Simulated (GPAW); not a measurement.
## Si/Hf(0001): dipole along the normal against field, fitted and tested on a withheld row

System: Si/Hf(0001), 4 Hf and 1 Si in the cell. Cell as run: a = 3.200, b = 3.200, c = 24.135 Å, angles 90.0, 90.0, 60.0°, 5 atoms. From the study “Screening of a field by Si/Hf(0001)”.

Method: GPAW, PAW setups; slab in vacuum, relaxation; induced dipole against applied field (GPAW 26.7.0). Settings shared by all rows: cutoff 400 eV. The in-plane lattice was kept as typed, which isn't the functional's own and leaves some strain; spin-orbit coupling and temperature are left out.

Results; the value marked ? is withheld:

| field (V/Å) | dipole along the normal (e·Å) |
| --- | --- |
| -0.2 | ? |
| -0.1 | -0.1047 |
| -0.05 | -0.0711 |
| 0 | -0.0379 |
| 0.05 | -0.0038 |
| 0.1 | 0.0299 |
| 0.2 | 0.0973 |
| 0.3 | 0.1649 |

Fit the rows given and predict the dipole along the normal at field = -0.2 V/Å.

**Law.** In a weak field the induced dipole is proportional to the field, so the points should lie on a straight line whose intercept is the permanent dipole. In symbols, p = c0 + c1 F, with dipole along the normal in e·Å.

**Fit.** Least squares on 7 rows: the means are 0.0714286 for F and 0.0106571 for the value; the sums about the means are Sxx = 0.119286 and Sxy = 0.0804264. So c1 = Sxy/Sxx = 0.674234 and c0 = 0.0106571 − c1 × 0.0714286 = -0.037502.

```
field (V/Å)  computed       fit  computed − fit
       -0.1   -0.1047  -0.10493         0.00023
      -0.05   -0.0711  -0.07121         0.00011
          0   -0.0379  -0.03750        -0.00040
       0.05   -0.0038  -0.00379        -0.00001
        0.1    0.0299   0.02992        -0.00002
        0.2    0.0973   0.09734        -0.00004
        0.3    0.1649   0.16477         0.00013
```

The slope, 0.674 e Å²/V, is the response of the cell; times 14.40 eV Å it is a polarisability volume α of 9.71 Å³. Over the cell's area of 8.868 Å², 4πα/A = 13.8 Å, which in a slab model is d (1 − 1/ε).

**Prediction.** At field = -0.2 V/Å the law predicts -0.17235 e·Å. The computed value is -0.1719 e·Å, 0.00045 above the prediction (0.3 % of it). The row lies beyond the fitted rows, so this is an extrapolation. The miss is 2.4 times the rms residual of the fit, 0.00019.

Measured cost of this study's runs, whether or not they are used above (GPAW, whole script, PBE, Hf4Si, 5 atoms, k-mesh 11×11, cutoff 400 eV): 8 runs, 4.2 to 7.1 min each, on 1 thread of Arm Neoverse V1, shared host.

[Logs are printed without paths, hosts, clocks, repeated set-up lines and the standing remarks that a program may print on its own settings, such as how far it seeks lower states.]

[Hosts, paths, dates, database ids (printed as entryN), source tags and the programs' standing remarks are cut or masked in the printed files.]
